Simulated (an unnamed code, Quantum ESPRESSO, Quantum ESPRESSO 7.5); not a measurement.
## 2H-ScCl2, 1 layer: capacitance across a vacuum gap

How does the Fermi level of 2H-ScCl2, 1 layer move as charge is added against a counter-electrode?

Calculated with Quantum ESPRESSO 7.5; plane-wave DFT, LDA, GBRV ultrasoft pseudopotentials (geometry by the unnamed code with PAW datasets; geometry under PBE).

## (1) Set-up

The cell holds 3 atoms: 2 Cl and 1 Sc. Cell: a = 3.499 Å, b = 3.499 Å, c = 19.445 Å, α = 90.0°, β = 90.0°, γ = 120.0°. It derives from ScCl2. Vacuum lies along c.

This sheet is a model structure: its symmetry is held, and its stability is not tested here.

This run has no spin polarisation although its electron count is odd. A spin-polarised state was not tried and may lie lower.

## (2) Geometry from the unnamed code

A relaxation in the unnamed code fixes the structure of this slab for the runs on it.

Input file input.yaml:

```yaml
crystal:
  lattice:
    - [3.49932, 0.0, 0.0]
    - [-1.74966, 3.030500016, 0.0]
    - [0.0, 0.0, 19.4451578653]
  atoms:
    - { symbol: Cl, position: [0.3333333333, 0.6666666667, 0.4114134766] }
    - { symbol: Sc, position: [0.0, 0.0, 0.5] }
    - { symbol: Cl, position: [0.3333333333, 0.6666666667, 0.5885865234] }
kpoints:
  mp_grid: { grid: [12, 12, 1] }
hamiltonian:
  xc: pbe
scf:
  occupations: { method: fermi_dirac, width: 0.05 }
  convergence: { dr2_threshold: 1.0e-08 }
efield:
  axis: 3
  dipole_correction: true
  ramp_position: 0.97
  ramp_width: 0.04
relax:
  f_tol: 0.01
  cell: { fix: [c, alpha, beta] }
output:
  write_potential: true
  write_density: true
  volumetric_format: npy
```

Run with:

```
$ dft run input.yaml --threads 4 --pin off --max-ram 8192MiB --backend cpu --events-out ev --progress --plain --runs-dir out
```

Numbers of over 12 decimals in the logs are rounded to 6 here.

What it wrote:

```text
Warning: relax.cell: scf.convergence.dr2_threshold = 1e-8 eV is looser than the 3e-10 eV advised for a relaxation that steers and ends on the stress (1e-10 eV for each atom of the cell: 3). What an SCF threshold leaves in a stress goes as its square root, and in the free energy as the threshold itself, and one threshold admits the most on a small cell: [figures from the program's tests cut] Set scf.convergence.dr2_threshold to 3e-10 eV or tighter. The threshold is an SCF's pass mark: one that does not reach it within its budget of iterations ends unconverged, or closes short of it on a stop that the run arms, and scf.convergence.dr2_threshold's page says what that costs each kind of run
Engine: dft, aarch64-unknown-linux-gnu
Pseudopotentials: kind: paw
Pseudopotential: Cl, paw, valence charge 7, recommended cutoff 420 eV (normal), Cl.paw
Pseudopotential: Sc, paw, valence charge 11, recommended cutoff 420 eV (normal), Sc.paw
Functional definition: PBE
  parameter kappa = 0.804
  parameter beta = 0.066725
  exchange = pbe_x(kappa = kappa, mu = beta*pi^2/3)
  correlation = pbe_c(beta = beta)
Crystal: 3 atoms, lattice volume = 206.210 Å³
Basis set: ecut = 420 eV, 3983 PW (Γ), exchange–correlation on 48×48×270 points (8 copies of the dense FFT grid, shifted against one another)
Bands: 17, of which v1, the nominal top of the filled ones, is band 13 counted from 1 (12 counted from 0)
Symmetry: 6 space group operations
k-points: 19 of 144 (time reversal used)
Non-local potential: Cl, projectors of the file, l = 0: 2, l = 1: 2, l = 2: 2
Non-local potential: Sc, projectors of the file, l = 0: 3, l = 1: 2, l = 2: 3, l = 3: 1
PAW form: soft (Blöchl's): semilocal exchange-correlation on the pseudo side does not see the compensation charge
PAW one-centre angular grid: Cl, 110 points (default); XC on 64 Gauss nodes
PAW one-centre angular grid: Sc, 590 points (default); XC on 64 Gauss nodes
Initial density: superposition of atomic densities (neutral atoms: chi_scale 0, normalization atom), corrected by the library's trained network
Initial wavefunctions: pseudopotential atomic-orbital guess
Functional: x = pbe(κ = 0.804, μ = 0.219515), c = pbe(β = 0.066725)
SCF iter   1: F=—  HF=-4300.362339 eV  |F-HF|=—  |Δ(HF+E_count)|=         —  Δρ=2.84e-3  dr2=3.66e-2  ethr=1.77e-3  p=0.000 e·Å  D=9.54e-5 V/Å  ΔV_dip=-0.00 eV  dr2_dipole=2.25e-8  V_vac-E_F(+/−)=4.13/4.14 eV  ⟨swp⟩=7.1  Hψ=1872  notcnv=0
efield: sawtooth ramp at fractional position 0.9700 (set: `efield.ramp_position`, or a place that a band, a saddle search or an elastic batch's reference lends), width 0.0400; the density the first Hamiltonian is built on has a dipole p = 0.000 e·Å; the dipole correction subtracts the counter field D = 9.54e-5 V/Å, which shifts the + side's vacuum level by -0.00 eV against the − side's; the planar-averaged density in the ramp window peaks in size at 1.8e-5 e/Å³
preconditioner: auto → LDOS  [metal: Δε(μ)=0.018 eV  Ē_g=9.405 eV  σ=0.050 eV  W_gap=0.09  n_scr=10 (ndim 8)  ℏωp=10.7 eV  f_vac=0.654  D(μ)=4.17/eV (n_scr^D=10)  β→1.0]
SCF iter   2: F=—  HF=-4300.361441 eV  |F-HF|=—  |Δ(HF+E_count)|=   8.98e-4  Δρ=1.58e-3  dr2=7.05e-3  ethr=1.46e-4  p=-0.000 e·Å  D=-4.01e-5 V/Å  ΔV_dip=0.00 eV  dr2_dipole=8.81e-9  V_vac-E_F(+/−)=4.45/4.45 eV  ⟨swp⟩=2.0  Hψ=675  notcnv=0
SCF iter   3: F=—  HF=-4300.360652 eV  |F-HF|=—  |Δ(HF+E_count)|=   7.89e-4  Δρ=9.91e-4  dr2=4.93e-3  ethr=2.82e-5  p=-0.000 e·Å  D=-9.10e-7 V/Å  ΔV_dip=0.00 eV  dr2_dipole=1.84e-10  V_vac-E_F(+/−)=4.39/4.39 eV  ⟨swp⟩=2.1  Hψ=574  notcnv=0
SCF iter   4: F=—  HF=-4300.359847 eV  |F-HF|=—  |Δ(HF+E_count)|=   8.06e-4  Δρ=3.58e-4  dr2=4.95e-4  ethr=1.97e-5  p=-0.000 e·Å  D=-9.20e-6 V/Å  ΔV_dip=0.00 eV  dr2_dipole=3.25e-10  V_vac-E_F(+/−)=4.46/4.46 eV  ⟨swp⟩=2.0  Hψ=437  notcnv=0
SCF iter   5: F=—  HF=-4300.359896 eV  |F-HF|=—  |Δ(HF+E_count)|=   4.97e-5  Δρ=9.65e-5  dr2=1.39e-5  ethr=1.98e-6  p=0.000 e·Å  D=1.14e-8 V/Å  ΔV_dip=-0.00 eV  dr2_dipole=4.17e-12  V_vac-E_F(+/−)=4.47/4.47 eV  ⟨swp⟩=2.3  Hψ=468  notcnv=0
SCF iter   6: F=—  HF=-4300.359943 eV  |F-HF|=—  |Δ(HF+E_count)|=   4.66e-5  Δρ=3.60e-5  dr2=1.66e-6  ethr=5.58e-8  p=0.000 e·Å  D=1.16e-6 V/Å  ΔV_dip=-0.00 eV  dr2_dipole=2.44e-12  V_vac-E_F(+/−)=4.47/4.47 eV  ⟨swp⟩=2.2  Hψ=569  notcnv=0
SCF iter   7: F=—  HF=-4300.359995 eV  |F-HF|=—  |Δ(HF+E_count)|=   5.24e-5  Δρ=1.41e-5  dr2=2.10e-7  ethr=6.66e-9  p=-0.000 e·Å  D=-6.91e-8 V/Å  ΔV_dip=0.00 eV  dr2_dipole=2.99e-12  V_vac-E_F(+/−)=4.47/4.47 eV  ⟨swp⟩=2.7  Hψ=605  notcnv=0
SCF iter   8: F=—  HF=-4300.359997 eV  |F-HF|=—  |Δ(HF+E_count)|=   1.68e-6  Δρ=3.15e-6  dr2=1.61e-8  ethr=8.39e-10  p=0.000 e·Å  D=8.65e-7 V/Å  ΔV_dip=-0.00 eV  dr2_dipole=2.88e-12  V_vac-E_F(+/−)=4.47/4.47 eV  ⟨swp⟩=2.0  Hψ=456  notcnv=0
SCF iter   9: F=-4300.359997 eV  HF=-4300.359997 eV  |F-HF|=1.72e-8  |Δ(HF+E_count)|=   8.41e-8  Δρ=9.64e-7  dr2=1.87e-9  ethr=4.00e-11  p=-0.000 e·Å  D=-2.04e-7 V/Å  ΔV_dip=0.00 eV  dr2_dipole=4.94e-12  V_vac-E_F(+/−)=4.47/4.47 eV  ⟨swp⟩=8.5  Hψ=1960  notcnv=0
SCF 1 converged in 9 iterations: F = -4300.359997 eV  dr2 = 1.87e-9
  greatest PAW one-centre occupation: 0.998 electrons in one spin orbital (limit 2), on the Sc atom at site 1 (counted from 0), in its partial waves of l = 0
relax step   1: F+E_penalty+E_count = -4300.35999700 eV  Δ(F+E_penalty+E_count) = +0.000e0 eV  max|allowed force component| = 8.441e-1 eV/Å  Δτ_max = 0.0000 Å  P = -0.959 GPa  Ω = 206.210 Å³  fix = [c, alpha, beta]  reactions: c -2.260 GPa  (9 SCF iters, accepted)
Crystal: 3 atoms, lattice volume = 211.580 Å³
Basis set: ecut = 420 eV, 4091 PW (Γ), exchange–correlation on 48×48×270 points (8 copies of the dense FFT grid, shifted against one another)
Initial density: handed on by an earlier stage of this run
Initial wavefunctions: those handed on with the density
iter 1 solved again at ethr=7.15e-4 eV; its pass at ethr=3.10e-3 eV (dr2=1.79e-1 eV) is discarded
SCF iter   1: F=—  HF=-4300.455745 eV  |F-HF|=—  |Δ(HF+E_count)|=         —  Δρ=6.55e-3  dr2=1.98e-1  ethr=7.15e-4  p=-0.000 e·Å  D=-7.42e-7 V/Å  ΔV_dip=0.00 eV  dr2_dipole=8.39e-12  V_vac-E_F(+/−)=4.49/4.49 eV  ⟨swp⟩=1.0  Hψ=2142  notcnv=0
[...]
SCF iter   7: F=—  HF=-4300.459693 eV  |F-HF|=—  |Δ(HF+E_count)|=   5.22e-5  Δρ=1.53e-5  dr2=3.28e-7  ethr=8.24e-9  p=0.000 e·Å  D=7.78e-8 V/Å  ΔV_dip=-0.00 eV  dr2_dipole=2.07e-12  V_vac-E_F(+/−)=4.26/4.26 eV  ⟨swp⟩=2.0  Hψ=450  notcnv=0
SCF iter   8: F=—  HF=-4300.459694 eV  |F-HF|=—  |Δ(HF+E_count)|=   1.41e-6  Δρ=4.33e-6  dr2=3.02e-8  ethr=1.31e-9  p=0.000 e·Å  D=3.17e-7 V/Å  ΔV_dip=-0.00 eV  dr2_dipole=6.64e-13  V_vac-E_F(+/−)=4.26/4.26 eV  ⟨swp⟩=2.2  Hψ=453  notcnv=0
SCF iter   9: F=-4300.459694 eV  HF=-4300.459694 eV  |F-HF|=3.05e-8  |Δ(HF+E_count)|=   1.24e-7  Δρ=1.15e-6  dr2=1.42e-9  ethr=4.00e-11  p=0.000 e·Å  D=4.19e-7 V/Å  ΔV_dip=-0.00 eV  dr2_dipole=3.39e-14  V_vac-E_F(+/−)=4.26/4.26 eV  ⟨swp⟩=8.8  Hψ=2038  notcnv=0
SCF 3 converged in 9 iterations: F = -4300.459694 eV  dr2 = 1.42e-9
relax step   3: F+E_penalty+E_count = -4300.45969420 eV  Δ(F+E_penalty+E_count) = -4.973e-2 eV  max|allowed force component| = 9.300e-2 eV/Å  Δτ_max = 0.0884 Å  P = -0.126 GPa  Ω = 209.142 Å³  energy of the carried Pulay correction = -5.686e-5 eV  fix = [c, alpha, beta]  reactions: c -0.231 GPa  (9 SCF iters, accepted)
[...]
relax step   4: F+E_penalty+E_count = -4300.46069048 eV  Δ(F+E_penalty+E_count) = -9.963e-4 eV  max|allowed force component| = 1.010e-2 eV/Å  Δτ_max = 0.0097 Å  P = -0.021 GPa  Ω = 209.168 Å³  energy of the carried Pulay correction = -5.736e-5 eV  fix = [c, alpha, beta]  reactions: c -0.025 GPa  (7 SCF iters, accepted)
[...]
relax step   5: F+E_penalty+E_count = -4300.46070837 eV  Δ(F+E_penalty+E_count) = -1.789e-5 eV  max|allowed force component| = 1.461e-4 eV/Å  Δτ_max = 0.0010 Å  P = -0.003 GPa  Ω = 209.077 Å³  energy of the carried Pulay correction = -5.562e-5 eV  fix = [c, alpha, beta]  reactions: c -0.000 GPa  (6 SCF iters, accepted)
Initial wavefunctions: pseudopotential atomic-orbital guess (no wavefunctions were taken with the density)
iter 1 solved again at ethr=4.72e-7 eV; its pass at ethr=3.10e-3 eV (dr2=1.18e-4 eV) is discarded
SCF iter   1: F=—  HF=-4300.460673 eV  |F-HF|=—  |Δ(HF+E_count)|=         —  Δρ=1.02e-5  dr2=1.93e-8  ethr=4.72e-7  p=0.000 e·Å  D=3.32e-7 V/Å  ΔV_dip=-0.00 eV  dr2_dipole=3.73e-13  V_vac-E_F(+/−)=4.24/4.24 eV  ⟨swp⟩=4.0  Hψ=2935  notcnv=0
efield: sawtooth ramp at fractional position 0.9700 (set: `efield.ramp_position`, or a place that a band, a saddle search or an elastic batch's reference lends), width 0.0400; the density the first Hamiltonian is built on has a dipole p = 0.000 e·Å; the dipole correction subtracts the counter field D = 3.32e-7 V/Å, which shifts the + side's vacuum level by -0.00 eV against the − side's; the planar-averaged density in the ramp window peaks in size at 3.3e-7 e/Å³
eigensolver tolerance schedule: the retry pair's looser diagonalisation over-reported the residual by 6096.99 of it (diagonalisation noise at 12.83 of the residual, at the tolerance the schedule requests for it); recorded, not acted on — ethr = c·dr2/N_el stays at c = 1.0e-1
preconditioner: auto → LDOS  [metal: Δε(μ)=0.025 eV  Ē_g=9.652 eV  σ=0.050 eV  W_gap=0.13  n_scr=10 (ndim 8)  ℏωp=10.6 eV  f_vac=0.663  D(μ)=3.86/eV (n_scr^D=10)  β→1.0]
SCF iter   2: F=—  HF=-4300.460765 eV  |F-HF|=—  |Δ(HF+E_count)|=   9.17e-5  Δρ=1.93e-6  dr2=5.78e-9  ethr=4.00e-11  p=-0.000 e·Å  D=-6.61e-8 V/Å  ΔV_dip=0.00 eV  dr2_dipole=8.53e-13  V_vac-E_F(+/−)=4.24/4.24 eV  ⟨swp⟩=7.7  Hψ=2670  notcnv=0
SCF iter   3: F=-4300.460765 eV  HF=-4300.460765 eV  |F-HF|=5.49e-8  |Δ(HF+E_count)|=   4.86e-8  Δρ=5.91e-7  dr2=9.90e-10  ethr=2.31e-11  p=0.000 e·Å  D=3.60e-7 V/Å  ΔV_dip=-0.00 eV  dr2_dipole=2.40e-14  V_vac-E_F(+/−)=4.24/4.24 eV  ⟨swp⟩=6.1  Hψ=2000  notcnv=0
SCF 6 converged in 3 iterations: F = -4300.460765 eV  dr2 = 9.90e-10
relax step   6: F+E_penalty+E_count = -4300.46076471 eV  Δ(F+E_penalty+E_count) = -5.633e-5 eV  max|allowed force component| = 1.165e-4 eV/Å  Δτ_max = 0.0000 Å  P = -0.002 GPa  Ω = 209.077 Å³  fix = [c, alpha, beta]  reactions: c +0.000 GPa  stress off target by 3.65e-3 GPa on what of the cell is left free  SCF on the basis re-selected at this cell (its energy is not comparable with the rows above)  (3 SCF iters)
basis re-selected at this cell: Δ(F+E_penalty+E_count) = -5.633e-5 eV, ΔP = +0.000 GPa vs the last step (what re-selecting the basis moved, of the pressure what is left beyond the Pulay correction that the steps carried, after the strain that the cell walked since its last selection, with what the two solves' SCF thresholds leave and, on support functions, any second-order correction that the steps lacked; it is no m [...]
WARN: The input density's exchange-correlation potential varies sharply where the density is thin. Do not read a vacuum level from v_tot or v_xc, or from such a field of the output density. On a cell that repeats whose density bears no net charge and no dipole along the vacuum's axis use v_es (v_loc + v_h of the components); under efield.dipole_correction with no amplitude use v_es + v_field, which holds any external [...]
SCF converged after 3 iterations
Free energy (F): -4300.460765 eV
Harris-Foulkes:  -4300.460765 eV  (|F-HF|=5.49e-8)
Internal energy: -4300.431132 eV  (E = F + TS)
E sigma→0 (E₀):  -4300.445948 eV
Entropy (-TS):   -0.029633 eV (-9.878 meV/atom)
Fermi energy:    -0.466502 eV
Dipole field:    D = 0.000000 V/Å  (p = 0.000000 e·Å, saw-weighted, corrected)
Work function:   Φ+ = 4.2382 eV   Φ− = 4.2382 eV
Levels:          The Fermi level and band energies are counted from a zero that moves with the ramp; work functions are not
--- Per-component energies (eV) ---
  E_band       = -417.448053
  E_kinetic    = 585.642558
  E_local      = -11328.103524  (includes V_loc(G=0)·N_el)
  E_nonlocal   = 139.484284
  E_hartree    = 5335.098056
  E_xc         = -319.762010
  E_vxc        = -374.836502  (∫ρ·V_xc dr)
  E_paw        = -2274.083020  (= ΣΔE_a)
  E_vpaw       = -109.829551  (= ΣTr[D̂ρ^β])
  E_aug_tail   = 0.000191  (compensation charges beyond the density's cutoff)
  E_efield     = 0.000000  (sawtooth field / dipole correction)
  E_vefield    = -0.000001  (∫n·V_field dr)
  E_ewald      = 3561.292333
  E_smearing   = -0.029633  (= −TS)
  E_closure    = -0.000000  (closes the sum)
  Σ components = -4300.460765   (vs F -4300.460765, Δ=0.00e0)
--- Forces (eV/Å), atoms counted from 1 ---
  atom   1  Cl    -0.00000000     0.00000000    -0.00011606
  atom   2  Sc     0.00000000     0.00000000    -0.00000047
  atom   3  Cl     0.00000000     0.00000000     0.00011652
  max |Σ_I F_I| component: 1.43e-8 eV/Å
--- Stress (GPa, compression-positive) ---
       -0.003645       0.000000       0.000000
        0.000000      -0.003645      -0.000000
        0.000000      -0.000000       0.000274
  P = ⅓ Tr σ = -0.0023 GPa (-0.023 kbar)
--- Band table (eV; the first three rows and the last of 19) ---
  k-point 0: bands = [... 9 lower, -4.9109, -4.5725, -4.5725, 0.1333, 1.0074, 1.0074, 1.3326, 1.3326]
  k-point 1: bands = [... 9 lower, -4.9170, -4.6840, -4.6332, 0.0570, 1.0151, 1.0436, 1.3058, 1.4066]
  k-point 2: bands = [... 9 lower, -4.9352, -4.8329, -4.7907, -0.1645, 1.1016, 1.1583, 1.3190, 1.5944]
  k-point 18: bands = [... 9 lower, -6.2738, -5.8396, -4.8902, -0.0813, 1.2374, 1.9979, 2.1647, 2.3174]
--- Relaxed structure (5 steps of the walk, 5 accepted, 1 SCFs on fresh bases) ---
  F+E_penalty+E_count = -4300.46076471 eV   max|allowed force component| = 1.165e-4 eV/Å   (the final SCF, on the basis selected at the relaxed cell)
  cell:  # Å, volume = 209.0773 Å³
    - [3.523566, 0, 0]
    - [-1.761783, 3.051497, 0]
    - [0, 0, 19.4451578653]
  atoms:
    - { symbol: Cl, position: [0.333333, 0.666667, 0.417456] }
    - { symbol: Sc, position: [0, -2.8783559898885975e-17, 0.500000] }
    - { symbol: Cl, position: [0.333333, 0.666667, 0.582544] }
```

Elapsed: 7.6 s, on 4 threads of Arm Neoverse V2, shared host; peak memory 0.47 GiB.

Relaxation path:

| step | energy less that of the first step (eV) | largest force component (eV/Å) | pressure (GPa) | volume (Å³) |
| --- | --- | --- | --- | --- |
| 1 | 0.0000 | 0.8441 | -0.96 | 206.21 |
| 2 | -0.0500 | 0.6990 | 0.71 | 211.58 |
| 3 | -0.0997 | 0.0930 | -0.13 | 209.14 |
| 4 | -0.1007 | 0.0101 | -0.02 | 209.17 |
| 5 | -0.1007 | 0.0001 | 0.00 | 209.08 |
| 6* | -0.1008 | 0.0001 | 0.00 | 209.08 |

Relaxation steps marked * repeat the geometry before them on a plane-wave basis chosen anew for their cell, so energy and pressure can jump there.

Forces are held to the 6 operations that the run works with; a distortion that breaks them can't arise in this run.

| cell as run | before | after | change |
| --- | --- | --- | --- |
| a (Å) | 3.499 | 3.524 | +0.7 % |
| b (Å) | 3.499 | 3.524 | +0.7 % |

The atoms that moved most (Å, along periodic axes as changes of fractional coordinates times the final cell, across vacuum about the mean position):

| atom | dx | dy | dz | length |
| --- | --- | --- | --- | --- |
| Cl1 | 0.000 | 0.000 | 0.118 | 0.118 |
| Cl3 | 0.000 | 0.000 | -0.118 | 0.118 |

The relaxed structure:

```xyz
3
Lattice="3.5236 0.0000 0.0000 -1.7618 3.0515 0.0000 0.0000 0.0000 19.4452" Properties=species:S:1:pos:R:3
Cl    0.0000    2.0343    8.1175
Sc    0.0000    0.0000    9.7226
Cl    0.0000    2.0343   11.3277
```

Numbers from this step:

| Item | Value |
| --- | --- |
| free energy | -4300.4608 eV |
| energy at zero smearing | -4300.4459 eV |
| smearing term TS | 0.02963 eV |
| Fermi energy | -0.4665 eV |
| symmetry operations | 6 |
| work function of the upper face | 4.238 eV |
| work function of the lower face | 4.238 eV |
| dipole along the normal | 1.80e-7 e·Å |

[end of part 1 of 4]

[Logs are printed without paths, hosts, clocks, repeated set-up lines and the standing remarks that a program may print on its own settings, such as how far it seeks lower states.]

[Hosts, paths, dates, database ids (printed as entryN), source tags and the programs' standing remarks are cut or masked in the printed files.]

[Maps of the electrostatic potential energy from the unnamed code leave out the sawtooth potential of an applied field or a dipole correction, so their vacuum need not be flat; planar profiles and work functions include it.]
